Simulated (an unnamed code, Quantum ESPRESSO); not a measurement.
# Ballistic transmission: BN in line between two Nb chains, part 2 of 4

Aim: the zero-bias transmission with pwcond for this junction: BN in line between two Nb chains.

Quantum ESPRESSO 7.5; plane-wave DFT, PBEsol, GBRV ultrasoft pseudopotentials; cross-check by the unnamed code with PAW datasets.

So far. Step 2 (Self-consistent run): The run needed 39 iterations to bring the estimated error under 1e-07 Ry; the largest force on any atom, held or free, is 8.28 eV/Å.

### Step 3. The open system

Level of this step: transmission by pwcond, lead and junction from one cell; plane-wave DFT, PBEsol, GBRV ultrasoft pseudopotentials (Quantum ESPRESSO).

prefixt takes both regions from one run: the lead from 0 to bdl, the scattering region from bdl to bds (units of alat). ikind = 1 puts the same lead on both sides. The program's T_tot counts both spins in a run without spin; the tables below give T per spin.

cond.in reads:

```
&inputcond
  outdir = './out'
  prefixt = 'scf'
  tran_file = 'cond.dat'
  bdl = 0.6266666667
  bds = 4.7261066667
  ikind = 1
  ewind = 4.0
  epsproj = 1e-05
  nz1 = 7
  energy0 = 2.0
  denergy = -0.1
/
1
  0.00000000 0.00000000 1.00000000
41
```

Run with:

```bash
$ OMP_NUM_THREADS=1 mpirun -n 4 pwcond.x -in cond.in > cond.out
```

What it wrote:

```text
[banner, memory and clock lines left out]
Program PWCOND v.7.5 starts

          URL

     ./out/scf.save/

     IMPORTANT: XC functional enforced from input :
     Exchange-correlation= PBESOL
                           (   1   4  10   8   0   0   0)
     Any further DFT definition will be discarded
     Please, verify this is what you really want

     Check: negative core charge=   -0.000002

     negative rho (up, down):  1.005E-02 0.000E+00
     Reading collected, re-writing distributed wavefunctions

===== INPUT FILE containing all the regions =====

     GEOMETRY:

     lattice parameter (alat)  =      14.1729  a.u.
     the volume                =   13455.0065 (a.u.)^3
     the cross section         =     200.8724 (a.u.)^2
     l of the unit cell        =       4.7261 (alat)
     number of atoms/cell      =           16
     number of atomic types    =            3

     crystal axes: (cart. coord. in units of alat)
               a(1) = (  1.0000  0.0000  0.0000 )
               a(2) = (  0.0000  1.0000  0.0000 )
               a(3) = (  0.0000  0.0000  4.7261 )

   Cartesian axes

     site n.     atom                  positions (alat units)
          1        Nb     tau(  1)=(  0.5000  0.5000  4.7261  )
          2        Nb     tau(  2)=(  0.5000  0.5000  0.3133  )
          3        Nb     tau(  3)=(  0.5000  0.5000  0.6267  )
          4        Nb     tau(  4)=(  0.5000  0.5000  0.9400  )
          5        Nb     tau(  5)=(  0.5000  0.5000  1.2533  )
          6        Nb     tau(  6)=(  0.5000  0.5000  1.5667  )
          7        Nb     tau(  7)=(  0.5000  0.5000  1.8800  )
          8        B      tau(  8)=(  0.5000  0.5000  2.1347  )
          9        N      tau(  9)=(  0.5000  0.5000  2.3054  )
         10        Nb     tau( 10)=(  0.5000  0.5000  2.5328  )
         11        Nb     tau( 11)=(  0.5000  0.5000  2.8461  )
         12        Nb     tau( 12)=(  0.5000  0.5000  3.1594  )
         13        Nb     tau( 13)=(  0.5000  0.5000  3.4728  )
         14        Nb     tau( 14)=(  0.5000  0.5000  3.7861  )
         15        Nb     tau( 15)=(  0.5000  0.5000  4.0994  )
         16        Nb     tau( 16)=(  0.5000  0.5000  4.4128  )

     nr1s                      =           54
     nr2s                      =           54
     nr3s                      =          250
     nr1sx                     =           54
     nr2sx                     =           54
     nr3sx                     =          250
     nr1                       =           60
     nr2                       =           60
     nr3                       =          288
     nr1x                      =           60
     nr2x                      =           60
     nr3x                      =          288

 _______________________________
  Radii of nonlocal spheres:

     type       ibeta     ang. mom.          radius (alat units)
       Nb         1         0                    0.1562
       Nb         2         0                    0.1562
       Nb         3         1                    0.1562
       Nb         4         1                    0.1562
       Nb         5         2                    0.1562
       Nb         6         2                    0.1562
       B          1         0                    0.0882
       B          2         0                    0.0882
       B          3         1                    0.0882
       B          4         1                    0.0882
       N          1         0                    0.0853
       N          2         0                    0.0853
       N          3         1                    0.0853
       N          4         1                    0.0853
----- General information -----

--- T calc. with identical leads (ikind=1) ---

     nrx                       =           54
     nry                       =           54
     nz1                       =            7

     energy0               =         2.0E+00
     denergy               =        -1.0E-01
     nenergy               =         41
     ecut2d                =         3.4E+01
     ewind                 =         4.0E+00
     epsproj               =         1.0E-05

     number of k_|| points=    1
                       cryst. coord.
        k(    1) = (   0.0000000   0.0000000), wk =   1.0000000
----- Information about left/right lead -----

     nocros                   =           18
     noins                    =           18
     norb                     =           54
     norbf                    =          250
     nrz                      =           33

      iorb      type   ibeta   ang. mom.   m       position (alat)
        1        1       1        0        1   taunew(   1)=(  0.5000  0.5000  0.0000)
        2        1       2        0        1   taunew(   2)=(  0.5000  0.5000  0.0000)
        3        1       3        1        1   taunew(   3)=(  0.5000  0.5000  0.0000)
        4        1       3        1        2   taunew(   4)=(  0.5000  0.5000  0.0000)
        5        1       3        1        3   taunew(   5)=(  0.5000  0.5000  0.0000)
        6        1       4        1        1   taunew(   6)=(  0.5000  0.5000  0.0000)
        7        1       4        1        2   taunew(   7)=(  0.5000  0.5000  0.0000)
        8        1       4        1        3   taunew(   8)=(  0.5000  0.5000  0.0000)
        9        1       5        2        1   taunew(   9)=(  0.5000  0.5000  0.0000)
       10        1       5        2        2   taunew(  10)=(  0.5000  0.5000  0.0000)
       11        1       5        2        3   taunew(  11)=(  0.5000  0.5000  0.0000)
       12        1       5        2        4   taunew(  12)=(  0.5000  0.5000  0.0000)
       13        1       5        2        5   taunew(  13)=(  0.5000  0.5000  0.0000)
       14        1       6        2        1   taunew(  14)=(  0.5000  0.5000  0.0000)
       15        1       6        2        2   taunew(  15)=(  0.5000  0.5000  0.0000)
       16        1       6        2        3   taunew(  16)=(  0.5000  0.5000  0.0000)
       17        1       6        2        4   taunew(  17)=(  0.5000  0.5000  0.0000)
       18        1       6        2        5   taunew(  18)=(  0.5000  0.5000  0.0000)
       19        1       1        0        1   taunew(  19)=(  0.5000  0.5000  0.3133)
       20        1       2        0        1   taunew(  20)=(  0.5000  0.5000  0.3133)
       21        1       3        1        1   taunew(  21)=(  0.5000  0.5000  0.3133)
       22        1       3        1        2   taunew(  22)=(  0.5000  0.5000  0.3133)
       23        1       3        1        3   taunew(  23)=(  0.5000  0.5000  0.3133)
       24        1       4        1        1   taunew(  24)=(  0.5000  0.5000  0.3133)
[...]
5 -->     6     0.04608     0.35075
   Total T_j, R_j =    0.06517  0.93483

    6 -->     1     0.00000     0.00000
    6 -->     2     0.00000     0.00000
    6 -->     3     0.00000     0.00000
    6 -->     4     0.00000     0.00000
    6 -->     5     0.00037     0.35075
    6 -->     6     0.09302     0.55585
   Total T_j, R_j =    0.09340  0.90660

E-Ef(ev), T(x2 spins) =    1.9000000   3.4652913
---  E-Ef =    1.8000000  k =    0.0000000   0.0000000
---  ie =          3  ik =          1
 Nchannels of the left tip =            6
 Right moving states:
   k1(2pi/a)   k2(2pi/a)   E-Ef (eV)
  -0.1371906   0.0000003   1.8000000
  -0.1411297  -0.0000005   1.8000000
  -0.2097000  -0.0000018   1.8000000
  -0.2097000  -0.0000018   1.8000000
  -0.2532843  -0.0000001   1.8000000
   0.4962536   0.0000008   1.8000000
 Left moving states:
   k1(2pi/a)   k2(2pi/a)   E-Ef (eV)
   0.1371906   0.0000003   1.8000000
   0.1411297  -0.0000005   1.8000000
   0.2096999  -0.0000018   1.8000000
   0.2096999  -0.0000018   1.8000000
   0.2532843  -0.0000001   1.8000000
  -0.4962536   0.0000008   1.8000000

 to transmit
 Band j to band i transmissions and reflections:
    j         i     |T_ij|^2    |R_ij|^2

    1 -->     1     0.00085     0.99915
    1 -->     2     0.00000     0.00000
    1 -->     3     0.00000     0.00000
    1 -->     4     0.00000     0.00000
    1 -->     5     0.00000     0.00000
    1 -->     6     0.00000     0.00000
   Total T_j, R_j =    0.00085  0.99915

    2 -->     1     0.00000     0.00000
    2 -->     2     0.00060     0.99940
    2 -->     3     0.00000     0.00000
    2 -->     4     0.00000     0.00000
    2 -->     5     0.00000     0.00000
    2 -->     6     0.00000     0.00000
   Total T_j, R_j =    0.00060  0.99940

    3 -->     1     0.00000     0.00000
    3 -->     2     0.00000     0.00000
    3 -->     3     0.82101     0.06235
    3 -->     4     0.00000     0.11664
    3 -->     5     0.00000     0.00000
    3 -->     6     0.00000     0.00000
   Total T_j, R_j =    0.82101  0.17899

    4 -->     1     0.00000     0.00000
    4 -->     2     0.00000     0.00000
    4 -->     3     0.00000     0.11664
    4 -->     4     0.82101     0.06235
    4 -->     5     0.00000     0.00000
    4 -->     6     0.00000     0.00000
   Total T_j, R_j =    0.82101  0.17899

    5 -->     1     0.00000     0.00000
    5 -->     2     0.00000     0.00000
    5 -->     3     0.00000     0.00000
    5 -->     4     0.00000     0.00000
    5 -->     5     0.01781     0.73364
    5 -->     6     0.00498     0.24357
   Total T_j, R_j =    0.02279  0.97721

    6 -->     1     0.00000     0.00000
    6 -->     2     0.00000     0.00000
    6 -->     3     0.00000     0.00000
    6 -->     4     0.00000     0.00000
    6 -->     5     0.00096     0.24357
    6 -->     6     0.02383     0.73163
   Total T_j, R_j =    0.02480  0.97520

E-Ef(ev), T(x2 spins) =    1.8000000   3.3821129
[... further energies and points left out ...]
---  E-Ef =   -1.8000000  k =    0.0000000   0.0000000
---  ie =         39  ik =          1
 Nchannels of the left tip =            3
 Right moving states:
   k1(2pi/a)   k2(2pi/a)   E-Ef (eV)
   0.2412899   0.0000006  -1.8000000
   0.2616811  -0.0000008  -1.8000000
   0.2616811  -0.0000008  -1.8000000
 Left moving states:
   k1(2pi/a)   k2(2pi/a)   E-Ef (eV)
  -0.2412899   0.0000006  -1.8000000
  -0.2616811  -0.0000008  -1.8000000
  -0.2616811  -0.0000008  -1.8000000

 to transmit
 Band j to band i transmissions and reflections:
    j         i     |T_ij|^2    |R_ij|^2

    1 -->     1     0.03932     0.96068
    1 -->     2     0.00000     0.00000
    1 -->     3     0.00000     0.00000
   Total T_j, R_j =    0.03932  0.96068

    2 -->     1     0.00000     0.00000
    2 -->     2     0.37284     0.29759
    2 -->     3     0.00000     0.32957
   Total T_j, R_j =    0.37284  0.62716

    3 -->     1     0.00000     0.00000
    3 -->     2     0.00000     0.32957
    3 -->     3     0.37284     0.29759
   Total T_j, R_j =    0.37284  0.62716

E-Ef(ev), T(x2 spins) =   -1.8000000   1.5699913
---  E-Ef =   -1.9000000  k =    0.0000000   0.0000000
---  ie =         40  ik =          1
 Nchannels of the left tip =            3
 Right moving states:
   k1(2pi/a)   k2(2pi/a)   E-Ef (eV)
   0.2317801   0.0000006  -1.9000000
   0.2417240  -0.0000008  -1.9000000
   0.2417240  -0.0000008  -1.9000000
 Left moving states:
   k1(2pi/a)   k2(2pi/a)   E-Ef (eV)
  -0.2317801   0.0000006  -1.9000000
  -0.2417240  -0.0000008  -1.9000000
  -0.2417240  -0.0000008  -1.9000000

 to transmit
 Band j to band i transmissions and reflections:
    j         i     |T_ij|^2    |R_ij|^2

    1 -->     1     0.03799     0.96201
    1 -->     2     0.00000     0.00000
    1 -->     3     0.00000     0.00000
   Total T_j, R_j =    0.03799  0.96201

    2 -->     1     0.00000     0.00000
    2 -->     2     0.32839     0.36247
    2 -->     3     0.00000     0.30914
   Total T_j, R_j =    0.32839  0.67161

    3 -->     1     0.00000     0.00000
    3 -->     2     0.00000     0.30914
    3 -->     3     0.32839     0.36247
   Total T_j, R_j =    0.32839  0.67161

E-Ef(ev), T(x2 spins) =   -1.9000000   1.3895546
---  E-Ef =   -2.0000000  k =    0.0000000   0.0000000
---  ie =         41  ik =          1
 Nchannels of the left tip =            3
 Right moving states:
   k1(2pi/a)   k2(2pi/a)   E-Ef (eV)
   0.2201521  -0.0000008  -2.0000000
   0.2201521  -0.0000008  -2.0000000
   0.2219339   0.0000006  -2.0000000
 Left moving states:
   k1(2pi/a)   k2(2pi/a)   E-Ef (eV)
  -0.2201520  -0.0000008  -2.0000000
  -0.2201520  -0.0000008  -2.0000000
  -0.2219339   0.0000006  -2.0000000

 to transmit
 Band j to band i transmissions and reflections:
    j         i     |T_ij|^2    |R_ij|^2

    1 -->     1     0.27868     0.43877
    1 -->     2     0.00000     0.28255
    1 -->     3     0.00000     0.00000
   Total T_j, R_j =    0.27868  0.72132

    2 -->     1     0.00000     0.28255
    2 -->     2     0.27868     0.43877
    2 -->     3     0.00000     0.00000
   Total T_j, R_j =    0.27868  0.72132

    3 -->     1     0.00000     0.00000
    3 -->     2     0.00000     0.00000
    3 -->     3     0.03666     0.96334
   Total T_j, R_j =    0.03666  0.96334

E-Ef(ev), T(x2 spins) =   -2.0000000   1.1880310
   T_tot     2.00000      0.25901E+01
   T_tot     1.90000      0.34653E+01
   T_tot     1.80000      0.33821E+01
   T_tot     1.70000      0.34203E+01
   T_tot     1.60000      0.34033E+01
   T_tot     1.50000      0.33715E+01
   T_tot     1.40000      0.33361E+01
   T_tot     1.30000      0.33011E+01
   T_tot     1.20000      0.32678E+01
   T_tot     1.10000      0.32362E+01
   T_tot     1.00000      0.32058E+01
   T_tot     0.90000      0.31765E+01
   T_tot     0.80000      0.31482E+01
   T_tot     0.70000      0.31218E+01
   T_tot     0.60000      0.29597E+01
   T_tot     0.50000      0.30693E+01
   T_tot     0.40000      0.30481E+01
   T_tot     0.30000      0.30271E+01
   T_tot     0.20000      0.30066E+01
   T_tot     0.10000      0.31903E+01
   T_tot    -0.00000      0.29863E+01
   T_tot    -0.10000      0.30039E+01
   T_tot    -0.20000      0.23080E+01
   T_tot    -0.30000      0.26207E+01
   T_tot    -0.40000      0.25956E+01
   T_tot    -0.50000      0.25412E+01
   T_tot    -0.60000      0.24801E+01
   T_tot    -0.70000      0.24211E+01
   T_tot    -0.80000      0.23685E+01
   T_tot    -0.90000      0.23240E+01
   T_tot    -1.00000      0.22861E+01
   T_tot    -1.10000      0.22503E+01
   T_tot    -1.20000      0.22098E+01
   T_tot    -1.30000      0.21567E+01
   T_tot    -1.40000      0.20823E+01
   T_tot    -1.50000      0.19846E+01
   T_tot    -1.60000      0.18680E+01
   T_tot    -1.70000      0.17294E+01
   T_tot    -1.80000      0.15700E+01
   T_tot    -1.90000      0.13896E+01
   T_tot    -2.00000      0.11880E+01

Note: The following floating-point exceptions are signalling: IEEE_UNDERFLOW_FLAG
Note: The following floating-point exceptions are signalling: IEEE_UNDERFLOW_FLAG
Note: The following floating-point exceptions are signalling: IEEE_UNDERFLOW_FLAG
Note: The following floating-point exceptions are signalling: IEEE_UNDERFLOW_FLAG
```

Numbers from this step:

| Item | Value |
| --- | --- |
| lead channels at the Fermi level, one spin | 6 |
| transmission at the Fermi level, one spin | 1.493 |
| conductance | 1.493 G₀ |

Per spin. Open channels against energy, zero at the Fermi level:

```csv
energy (eV),open channels
-2.00,3
-1.90,3
-1.80,3
-1.70,3
-1.60,3
-1.50,3
-1.40,4
-1.20,4
-1.10,4
-1.00,4
-0.90,4
-0.80,4
-0.70,4
-0.60,4
-0.50,4
-0.40,4
-0.30,6
-0.20,6
-0.10,6
0.00,6
0.10,5
0.20,6
0.30,6
0.40,6
0.50,6
0.60,4
0.70,6
0.80,6
0.90,6
1.00,6
1.10,6
1.20,6
1.40,6
1.50,6
1.60,6
1.70,6
1.80,6
1.90,6
2.00,4
```

Per spin. Transmission against energy, zero at the Fermi level:

```csv
energy (eV),transmission
-2.00,0.594
-1.90,0.695
-1.70,0.865
-1.60,0.934
-1.40,1.04
-1.30,1.08
-1.20,1.10
-1.00,1.14
-0.90,1.16
-0.80,1.18
-0.60,1.24
-0.50,1.27
-0.30,1.31
-0.20,1.15
-0.10,1.50
0.00,1.49
0.10,1.60
0.20,1.50
0.30,1.51
0.50,1.53
0.60,1.48
0.80,1.57
0.90,1.59
1.00,1.60
1.20,1.63
1.30,1.65
1.40,1.67
1.60,1.70
1.70,1.71
1.90,1.73
2.00,1.30
```

The run is unpolarised; a magnetic state was not tried, may lie lower and would change T.

At no point does T exceed the number of channels. That doesn't clear the run: at some energies its lead has fewer channels than the second code's.

[end of part 2 of 4]

[Logs are printed without paths, hosts, clocks, repeated set-up lines and the standing remarks that a program may print on its own settings, such as how far it seeks lower states.]

[Hosts, paths, dates, database ids (printed as entryN), source tags and the programs' standing remarks are cut or masked in the printed files.]

[Maps of the electrostatic potential energy from the unnamed code leave out the sawtooth potential of an applied field or a dipole correction, so their vacuum need not be flat; planar profiles and work functions include it.]
